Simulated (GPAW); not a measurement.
# Si K ELNES/XANES of diamond-type (Si)₁₋ₓ(Ge)ₓ at x = 0.75 from DFT

Aim: the Si K edge in diamond-type (Si)₁₋ₓ(Ge)ₓ at x = 0.75, one member of a composition series.

Method: X-ray absorption from dipole matrix elements to empty bands, plane-wave PAW PBE, in GPAW 26.7.0.

This is a report of a sequence of runs, with most program output left out.

## (1) The starting structure

The cell holds 16 atoms: 4 Si and 12 Ge. Cell: a = 7.921 Å, b = 7.921 Å, c = 7.921 Å, α = 60.0°, β = 60.0°, γ = 60.0°. 16-atom diamond-type cell, 12 of 16 Si sites taken by Ge at random, lattice constants typed for the ends and interpolated (Vegard).

As a file:

```cif
data_structure
_symmetry_space_group_name_H-M 'P 1'
_symmetry_Int_Tables_number 1
_cell_length_a 7.9214
_cell_length_b 7.9214
_cell_length_c 7.9214
_cell_angle_alpha 60.000
_cell_angle_beta 60.000
_cell_angle_gamma 60.000
_cell_volume 351.47
loop_
_atom_site_label
_atom_site_type_symbol
_atom_site_fract_x
_atom_site_fract_y
_atom_site_fract_z
_atom_site_occupancy
Si1 Si 0.99932 0.00209 0.00154 1
Si2 Si 0.12267 0.12297 0.12379 1
Ge3 Ge 0.00032 0.00109 0.50006 1
Ge4 Ge 0.12602 0.12650 0.62140 1
Ge5 Ge 0.99749 0.49927 0.99918 1
Ge6 Ge 0.12476 0.62477 0.12205 1
Ge7 Ge 0.00090 0.50109 0.49663 1
Ge8 Ge 0.12393 0.62430 0.62831 1
Ge9 Ge 0.50148 0.99813 0.00051 1
Si10 Si 0.62472 0.12662 0.12329 1
Ge11 Ge 0.50229 0.99653 0.49905 1
Ge12 Ge 0.62692 0.12342 0.62705 1
Si13 Si 0.50155 0.50181 0.99887 1
Ge14 Ge 0.62445 0.62355 0.12831 1
Ge15 Ge 0.49681 0.50116 0.49551 1
Ge16 Ge 0.62692 0.62639 0.62645 1
```

## (2) Relaxation

Bond lengths around the absorber set the edge shape, so the atoms are relaxed before any spectrum.

The input, relax.py:

```python
import numpy as np
from ase import Atoms
from ase.parallel import parprint, paropen
from gpaw import GPAW, PW, FermiDirac, Mixer, MixerDif, setup_paths
from ase.optimize import BFGS

atoms = Atoms('Si2Ge7SiGe2SiGe3',
    cell=[[0, 5.60125, 5.60125],
     [5.60125, 0, 5.60125],
     [5.60125, 5.60125, 0]],
    scaled_positions=[[0.999321, 0.002093, 0.001545],
     [0.122667, 0.122971, 0.123785],
     [0.000324, 0.00109, 0.500056],
     [0.126025, 0.126498, 0.621401],
     [0.997486, 0.499265, 0.999184],
     [0.124756, 0.62477, 0.122054],
     [0.000897, 0.501089, 0.496628],
     [0.12393, 0.624299, 0.628311],
     [0.50148, 0.998135, 0.000508],
     [0.624722, 0.126624, 0.123293],
     [0.502288, 0.996534, 0.499048],
     [0.626918, 0.123423, 0.627046],
     [0.501546, 0.501807, 0.998866],
     [0.624447, 0.62355, 0.128311],
     [0.496814, 0.501156, 0.495515],
     [0.626924, 0.626387, 0.626445]],
    pbc=True)
atoms.calc = GPAW(legacy_gpaw=True, mode=PW(400, force_complex_dtype=True), xc='PBE', setups={},
    kpts={'size': (3, 3, 3), 'gamma': True}, occupations=FermiDirac(0.08),
    charge=0, mixer=Mixer(0.1, 5, 50), maxiter=150,
    convergence={'density': 0.0001, 'eigenstates': 1e-6}, txt='relax.txt')
steps = []
opt = BFGS(atoms, logfile='-')
opt.attach(lambda: steps.append([atoms.get_potential_energy(), float(np.linalg.norm(atoms.get_forces(), axis=1).max())]))
done = opt.run(fmax=0.05, steps=30)
out = dict(done=bool(done), steps=steps, frac=atoms.get_scaled_positions().tolist())
import json
with paropen('out.json', 'w') as f:
    json.dump(out, f)
```

The run is started by

```
$ OMP_NUM_THREADS=1 mpirun -n 4 gpaw python relax.py
```

Elapsed: 3.9 min, on 4 MPI ranks of Arm Neoverse N1, shared host; peak memory 0.31 GiB.

In 4 steps the energy fell by 164 meV (energies extrapolated to zero smearing) and the largest force to 0.029 eV/Å. Atom 15 (Ge; the text counts from 1, the script from 0) is among those that moved most, by 0.05 Å.

## (3) The field without a hole

A plain self-consistent run shows whether there is a gap, which decides the set-up of the core-hole run.

The input, scf.py:

```python
import numpy as np
from ase import Atoms
from ase.parallel import parprint, paropen
from gpaw import GPAW, PW, FermiDirac, Mixer, MixerDif, setup_paths
from gpaw.test import gen
setup_paths.insert(0, '.')
gen('Si', name='nch1s', xcname='PBE', corehole=(1, 0, 0), write_xml=True)
from gpaw.mpi import world
world.barrier()

atoms = Atoms('Si2Ge7SiGe2SiGe3',
    cell=[[0, 5.60125, 5.60125],
     [5.60125, 0, 5.60125],
     [5.60125, 5.60125, 0]],
    scaled_positions=[[0.9963663, 0.0038305, 0.0016139],
     [0.1233183, 0.121868, 0.1231776],
     [0.0019542, 0.0021351, 0.4949157],
     [0.1248502, 0.1243128, 0.628277],
     [0.0007385, 0.493496, 0.0021118],
     [0.1282261, 0.628737, 0.1190863],
     [0.0011379, 0.5008825, 0.4971524],
     [0.1235394, 0.625321, 0.6255175],
     [0.4966243, 0.0030921, 0.0035205],
     [0.6279255, 0.1294297, 0.1210563],
     [0.5030687, 0.0010381, 0.4943892],
     [0.6252668, 0.124273, 0.6254832],
     [0.5016217, 0.4959435, 0.0010014],
     [0.6225997, 0.6232858, 0.1244083],
     [0.4988524, 0.4994656, 0.5010843],
     [0.6244617, 0.6225872, 0.6292052]],
    pbc=True)
atoms.calc = calc = GPAW(legacy_gpaw=True, mode=PW(400, force_complex_dtype=True), xc='PBE', setups={1: 'nch1s'},
    kpts={'size': (3, 3, 3), 'gamma': True}, occupations=FermiDirac(0.05),
    charge=0, mixer=Mixer(0.1, 5, 50), maxiter=150,
    convergence={'density': 0.0001, 'eigenstates': 1e-6}, txt='scf.txt')
energy = atoms.get_potential_energy() + calc.get_reference_energy()
ef = calc.get_fermi_level()
out = dict(energy=energy, fermi=ef, forces=atoms.get_forces().tolist())
parprint(f'all-electron energy {energy:.4f} eV, Fermi level {ef:.4f} eV')
ev = np.array([[calc.get_eigenvalues(k, s) for k in range(len(calc.get_ibz_k_points()))] for s in range(calc.get_number_of_spins())])
out['homo'], out['lumo'], out['counts'] = ev[ev < ef].max(), ev[ev > ef].min(), sorted(set((ev < ef).sum((0, 2)).tolist()))
out['filled'] = (ev[:, 0] < ef).sum(1).tolist()
import json
with paropen('out.json', 'w') as f:
    json.dump(out, f)
```

The run is started by

```
$ OMP_NUM_THREADS=1 mpirun -n 4 gpaw python scf.py
```

Run time: 69 s. Hardware: 4 MPI ranks; peak memory 0.32 GiB.

The mesh shows a gap of only 0.26 eV, so the system is treated as a metal and the core electron is put at the Fermi level (neutral cell).

## (4) Reference energy of the cell

The photon energy needs a difference of total energies, so the cell and mesh of the coming hole run are first run without a hole.

scf.py: that of step 3 with these lines changed.

```diff
@@ -32,3 +32,3 @@
 atoms.calc = calc = GPAW(legacy_gpaw=True, mode=PW(400, force_complex_dtype=True), xc='PBE', setups={1: 'nch1s'},
-    kpts={'size': (3, 3, 3), 'gamma': True}, occupations=FermiDirac(0.05),
+    kpts={'size': (3, 3, 3), 'gamma': True}, occupations=FermiDirac(0.1),
     charge=0, mixer=Mixer(0.1, 5, 50), maxiter=150,
```

Wall time 67 s (4 MPI ranks); peak memory 0.32 GiB.

Reference energy: -716792.066 eV with the cores included.

## (5) Spectrum with XCH, Si atom 2

The holes are 7.9 Å apart. In GPAW the data set carries the hole's charge, so charge=0 means a charged cell and charge=-1 a neutral one. The excited electron is kept in the cell, where it fills the lowest empty states and screens the hole. After the field has converged, empty bands are computed with the density fixed and the dipole matrix elements are summed.

The absorber has 1 Si at 2.37 Å, 2 Ge at 2.40 Å and 1 Ge at 2.42 Å (tetrahedral).

The input, xas.py:

```python
import numpy as np
from ase import Atoms
from ase.parallel import parprint, paropen
from gpaw import GPAW, PW, FermiDirac, Mixer, MixerDif, setup_paths
from gpaw.test import gen
setup_paths.insert(0, '.')
gen('Si', name='fch1s', xcname='PBE', corehole=(1, 0, 1), write_xml=True)
from gpaw.mpi import world
world.barrier()

atoms = Atoms('Si2Ge7SiGe2SiGe3',
    cell=[[0, 5.60125, 5.60125],
     [5.60125, 0, 5.60125],
     [5.60125, 5.60125, 0]],
    scaled_positions=[[0.9963663, 0.0038305, 0.0016139],
     [0.1233183, 0.121868, 0.1231776],
     [0.0019542, 0.0021351, 0.4949157],
     [0.1248502, 0.1243128, 0.628277],
     [0.0007385, 0.493496, 0.0021118],
     [0.1282261, 0.628737, 0.1190863],
     [0.0011379, 0.5008825, 0.4971524],
     [0.1235394, 0.625321, 0.6255175],
     [0.4966243, 0.0030921, 0.0035205],
     [0.6279255, 0.1294297, 0.1210563],
     [0.5030687, 0.0010381, 0.4943892],
     [0.6252668, 0.124273, 0.6254832],
     [0.5016217, 0.4959435, 0.0010014],
     [0.6225997, 0.6232858, 0.1244083],
     [0.4988524, 0.4994656, 0.5010843],
     [0.6244617, 0.6225872, 0.6292052]],
    pbc=True)
atoms.calc = calc = GPAW(legacy_gpaw=True, mode=PW(400, force_complex_dtype=True), xc='PBE', setups={1: 'fch1s'},
    kpts={'size': (3, 3, 3), 'gamma': True}, occupations=FermiDirac(0.1),
    charge=-1, mixer=Mixer(0.1, 5, 50), maxiter=150,
    convergence={'density': 0.0001, 'eigenstates': 1e-6}, txt='scf.txt')
energy = atoms.get_potential_energy() + calc.get_reference_energy()
ef = calc.get_fermi_level()
out = dict(energy=energy, fermi=ef, forces=atoms.get_forces().tolist())
parprint(f'all-electron energy {energy:.4f} eV, Fermi level {ef:.4f} eV')
ev = np.array([[calc.get_eigenvalues(k, s) for k in range(len(calc.get_ibz_k_points()))] for s in range(calc.get_number_of_spins())])
out['homo'], out['lumo'], out['counts'] = ev[ev < ef].max(), ev[ev > ef].min(), sorted(set((ev < ef).sum((0, 2)).tolist()))
out['filled'] = (ev[:, 0] < ef).sum(1).tolist()

from ase.units import Ha
from gpaw.xas import dipole_matrix_elements
nb = int(calc.get_number_of_electrons() / 2) + 180
top, nb = nb, nb + 8 + nb // 12
nscf = calc.fixed_density(kpts={'size': (4, 4, 4), 'gamma': True}, nbands=nb,
    convergence={'bands': top, 'eigenstates': 5e-3}, maxiter=60, txt='nscf.txt')
cell = atoms.cell.array
ops = [cell.T @ U.T @ np.linalg.inv(cell.T) for U in nscf.wfs.kd.symmetry.op_scc]
E = np.arange(-6, 30, 0.1)
fwhm = np.interp(E, [4, 25], [0.9, 3.5])
Y, X, zero, highest = 0, 0, 1e9, 1e9
for spin in range(nscf.get_number_of_spins()):
    wfs = nscf.wfs
    mine = wfs.bd.get_slice()  # this rank's bands
    A = dipole_matrix_elements(wfs.setups[1])
    eps = np.zeros((wfs.kd.nibzkpts, nb))
    d = np.zeros((3, A.shape[1], wfs.kd.nibzkpts, nb), complex)
    for kpt in wfs.kpt_u:
        if kpt.s == spin and 1 in kpt.P_ani:
            eps[kpt.k, mine] = kpt.eps_n * Ha
            d[:, :, kpt.k, mine] = (kpt.weight * wfs.nspins / 2) ** 0.5 * np.inner(A, kpt.P_ani[1])
    world.sum(eps)
    world.sum(d)
    T = np.einsum('amkn,bmkn->abkn', d, d.conj()).real
    T = sum(np.einsum('ai,ijkn,bj->abkn', R, T, R) for R in ops) / len(ops)
    empty = eps > ef
    zero, highest = min(zero, eps[empty].min()), min(highest, eps[:, top - 1].min())
    lines = [(eps, T, empty)] if spin == 0 else lines + [(eps, T, empty)]
for eps, T, empty in lines:
    f = np.einsum('aakn->akn', T).reshape(3, -1)
    x = eps.ravel() - zero
    w = np.interp(x, E, fwhm) / 2.35482
    g = np.exp(-0.5 * ((E[:, None] - x) / w) ** 2) / (w * (2 * np.pi) ** 0.5)
    Y = Y + (f * empty.ravel()) @ g.T
    X = X + (f * ~empty.ravel()) @ g.T
out.update(E=E.round(2).tolist(), xas=Y.tolist(), xes=X.tolist(), zero=zero, valid=highest - zero, nk=len(eps), nb=nb)
for i in range(0, len(E), 10):
    parprint(f'{E[i]:7.2f}', *(f'{v:10.3e}' for v in Y[:, i]))
import json
with paropen('out.json', 'w') as f:
    json.dump(out, f)
```

The run is started by

```
$ OMP_NUM_THREADS=1 mpirun -n 4 gpaw python xas.py
```

Elapsed: 10 min, on 4 MPI ranks; peak memory 0.7 GiB; 41 min of CPU time.

The Si K spectrum, Si atom 2, excited-electron core hole (neutral cell) (energy from the lowest empty level; intensity scaled to a mean of 1 over the first 20 eV):

```tsv
E (eV)	isotropic	ε ∥ x	ε ∥ y
-2.0	0.00	0.00	0.00
-1.5	0.00	0.00	0.00
-1.0	0.00	0.00	0.00
-0.5	0.07	0.09	0.07
0.0	0.61	0.66	0.59
0.5	1.40	1.40	1.39
1.0	1.52	1.54	1.50
1.5	1.33	1.31	1.33
2.0	1.08	1.04	1.11
2.5	1.35	1.30	1.38
3.0	1.98	1.93	2.01
3.5	1.92	1.87	1.96
4.0	1.48	1.53	1.46
4.5	1.01	1.05	1.00
5.0	0.83	0.84	0.83
5.5	0.98	0.97	0.99
6.0	1.26	1.28	1.26
6.5	1.26	1.32	1.24
7.0	0.93	0.96	0.91
7.5	0.80	0.81	0.79
8.0	0.93	0.93	0.93
8.5	1.09	1.07	1.09
9.0	1.12	1.10	1.12
9.5	1.07	1.06	1.07
10.0	1.03	1.03	1.03
10.5	1.00	1.00	1.00
11.0	0.98	0.97	0.99
11.5	0.98	0.95	0.99
12.0	0.97	0.94	0.99
12.5	0.93	0.91	0.95
13.0	0.84	0.82	0.84
13.5	0.71	0.71	0.71
14.0	0.61	0.61	0.61
14.5	0.56	0.55	0.56
15.0	0.56	0.53	0.57
15.5	0.60	0.57	0.61
16.0	0.66	0.63	0.67
16.5	0.72	0.70	0.72
17.0	0.76	0.77	0.76
17.5	0.79	0.81	0.78
18.0	0.79	0.82	0.78
18.5	0.79	0.81	0.78
19.0	0.78	0.80	0.77
19.5	0.78	0.80	0.78
20.0	0.79	0.80	0.78
20.5	0.78	0.79	0.77
21.0	0.76	0.77	0.75
21.5	0.74	0.75	0.73
22.0	0.73	0.73	0.72
22.5	0.73	0.73	0.73
23.0	0.75	0.75	0.75
23.5	0.79	0.79	0.79
24.0	0.83	0.83	0.83
24.5	0.86	0.86	0.86
25.0	0.89	0.88	0.89
25.5	0.89	0.89	0.89
26.0	0.88	0.88	0.88
```

Main maxima below 24 eV (height): 0.9 eV (1.54), 3.2 eV (2.05), 6.3 eV (1.32), 8.9 eV (1.12) and 17.8 eV (0.79). A K edge sees empty p states on the absorber.

The total-energy difference is 1851.75 eV. One term is added: -14.97 eV, since the hole is spin-paired here and a spin-polarised one costs that much less in the free atom (computed apart). The photon energy is then 1836.78 eV. The tabulated edge of the element is 1839 eV. The functional leaves an error of a few eV in such absolute values.

## (6) Cell without a hole, the energy reference

The absorbing element, whose data set is made anew, changes for the next run, so it gets a reference energy of its own.

scf.py: that of step 4 with these lines changed.

```diff
@@ -6,3 +6,3 @@
 setup_paths.insert(0, '.')
-gen('Si', name='nch1s', xcname='PBE', corehole=(1, 0, 0), write_xml=True)
+gen('Ge', name='nch1s', xcname='PBE', corehole=(1, 0, 0), write_xml=True)
 from gpaw.mpi import world
@@ -31,3 +31,3 @@
     pbc=True)
-atoms.calc = calc = GPAW(legacy_gpaw=True, mode=PW(400, force_complex_dtype=True), xc='PBE', setups={1: 'nch1s'},
+atoms.calc = calc = GPAW(legacy_gpaw=True, mode=PW(400, force_complex_dtype=True), xc='PBE', setups={2: 'nch1s'},
     kpts={'size': (3, 3, 3), 'gamma': True}, occupations=FermiDirac(0.1),
```

The run is started by

```
$ OMP_NUM_THREADS=1 mpirun -n 4 gpaw python scf.py
```

Run time: 68 s. Hardware: 4 MPI ranks; peak memory 0.32 GiB; 4.5 min of CPU time.

Reference energy: -716792.066 eV with the cores included.

## (7) Spectrum with XCH, Ge atom 3

The holes are 7.9 Å apart. The excited electron is kept in the cell, where it fills the lowest empty states and screens the hole. After the field has converged, empty bands are computed with the density fixed and the dipole matrix elements are summed.

The absorber has 1 Si at 2.40 Å, 2 Ge at 2.44 Å and 1 Ge at 2.45 Å (tetrahedral).

xas.py: that of step 5 with these lines changed.

```diff
@@ -6,3 +6,3 @@
 setup_paths.insert(0, '.')
-gen('Si', name='fch1s', xcname='PBE', corehole=(1, 0, 1), write_xml=True)
+gen('Ge', name='fch1s', xcname='PBE', corehole=(1, 0, 1), write_xml=True)
 from gpaw.mpi import world
@@ -31,3 +31,3 @@
     pbc=True)
-atoms.calc = calc = GPAW(legacy_gpaw=True, mode=PW(400, force_complex_dtype=True), xc='PBE', setups={1: 'fch1s'},
+atoms.calc = calc = GPAW(legacy_gpaw=True, mode=PW(400, force_complex_dtype=True), xc='PBE', setups={2: 'fch1s'},
     kpts={'size': (3, 3, 3), 'gamma': True}, occupations=FermiDirac(0.1),
@@ -52,3 +52,3 @@
 E = np.arange(-6, 30, 0.1)
-fwhm = np.interp(E, [4, 25], [0.9, 3.5])
+fwhm = np.interp(E, [4, 25], [1.96, 3.5])
 Y, X, zero, highest = 0, 0, 1e9, 1e9
@@ -57,3 +57,3 @@
     mine = wfs.bd.get_slice()  # this rank's bands
-    A = dipole_matrix_elements(wfs.setups[1])
+    A = dipole_matrix_elements(wfs.setups[2])
     eps = np.zeros((wfs.kd.nibzkpts, nb))
@@ -61,5 +61,5 @@
     for kpt in wfs.kpt_u:
-        if kpt.s == spin and 1 in kpt.P_ani:
+        if kpt.s == spin and 2 in kpt.P_ani:
             eps[kpt.k, mine] = kpt.eps_n * Ha
-            d[:, :, kpt.k, mine] = (kpt.weight * wfs.nspins / 2) ** 0.5 * np.inner(A, kpt.P_ani[1])
+            d[:, :, kpt.k, mine] = (kpt.weight * wfs.nspins / 2) ** 0.5 * np.inner(A, kpt.P_ani[2])
     world.sum(eps)
```

The run is started by

```
$ OMP_NUM_THREADS=1 mpirun -n 4 gpaw python xas.py
```

Run time: 10 min. Hardware: 4 MPI ranks; peak memory 0.7 GiB.

The Ge K spectrum, Ge atom 3, excited-electron core hole (neutral cell) (energy from the lowest empty level; intensity scaled to a mean of 1 over the first 20 eV):

```tsv
E (eV)	isotropic	ε ∥ x	ε ∥ z
-2.00	0.01	0.00	0.01
-1.25	0.05	0.05	0.06
-0.50	0.25	0.25	0.27
0.25	0.66	0.66	0.68
1.00	1.05	1.05	1.06
1.75	1.24	1.25	1.23
2.50	1.40	1.41	1.36
3.25	1.55	1.57	1.51
4.00	1.49	1.49	1.48
4.75	1.24	1.23	1.25
5.50	1.08	1.07	1.10
6.25	1.09	1.07	1.11
7.00	1.07	1.06	1.10
7.75	1.00	0.99	1.01
8.50	1.00	0.99	1.00
9.25	1.05	1.06	1.04
10.00	1.09	1.10	1.08
10.75	1.09	1.10	1.09
11.50	1.06	1.06	1.05
12.25	0.99	1.00	0.98
13.00	0.90	0.91	0.88
13.75	0.79	0.80	0.78
14.50	0.71	0.72	0.70
15.25	0.68	0.69	0.66
16.00	0.70	0.71	0.68
16.75	0.75	0.76	0.73
17.50	0.79	0.78	0.79
18.25	0.79	0.79	0.81
19.00	0.78	0.77	0.80
19.75	0.76	0.76	0.78
20.50	0.77	0.77	0.77
21.25	0.78	0.77	0.78
22.00	0.78	0.77	0.79
22.75	0.77	0.77	0.78
23.50	0.79	0.78	0.80
24.25	0.84	0.83	0.84
25.00	0.91	0.91	0.90
25.75	0.97	0.97	0.97
```

Main maxima below 25 eV (height): 3.4 eV (1.56), 10.4 eV (1.10) and 18.0 eV (0.79). 

The energy difference (zero at 11138 eV) isn't read as a photon energy: for so heavy an absorber the terms left out (the hole's spin, the functional's error) amount to tens of eV or more.

## (8) What came out

| Property | Result |
| --- | --- |
| absorber and edge | Si K, atom 2 of the ground-state input (counted from 1) |
| surroundings | 1 Si at 2.37 Å, 2 Ge at 2.40 Å and 1 Ge at 2.42 Å (tetrahedral) |
| highest intensity below 16 eV | 3.2 eV above the zero, height 2.05 |
| photon energy of the zero, with the added terms | 1836.8 eV (raw 1851.7 eV; uncertain by a few eV) |

In words: The Si K edge of atom 2, with 1 Si at 2.37 Å, 2 Ge at 2.40 Å and 1 Ge at 2.42 Å (tetrahedral), has its highest intensity of the first 16 eV at 3.2 eV above the zero, near 1840 eV in photon energy (uncertain by a few eV), 2.0 times the mean level of the first 20 eV (Gaussian full width 0.9 eV up to 4 eV, rising linearly to 3.5 eV at 25 eV). The cell shows no gap over 0.35 eV; the host's own band filling, the defect's levels or the functional may be the cause. The mesh is coarse (0.24 Å⁻¹ between points), so small maxima may be mesh ripples. Lifetime broadening is put in by hand, and intensities beyond about 20 eV depend on it and on the partial waves; weight that the partial waves miss at high energy is lost.

[Logs are printed without paths, hosts, clocks, repeated set-up lines and the standing remarks that a program may print on its own settings, such as how far it seeks lower states.]

[Hosts, paths, dates, database ids (printed as entryN), source tags and the programs' standing remarks are cut or masked in the printed files.]

[Lists of maxima count a maximum above −3 eV only where it reaches 4 % of the highest in the window and stands out from its surroundings by 2 % of it (1.5 % where it reaches 55 %); shoulders and weaker maxima are passed over, and of the rest the first, up to two pre-edge ones and the few strongest are named.]
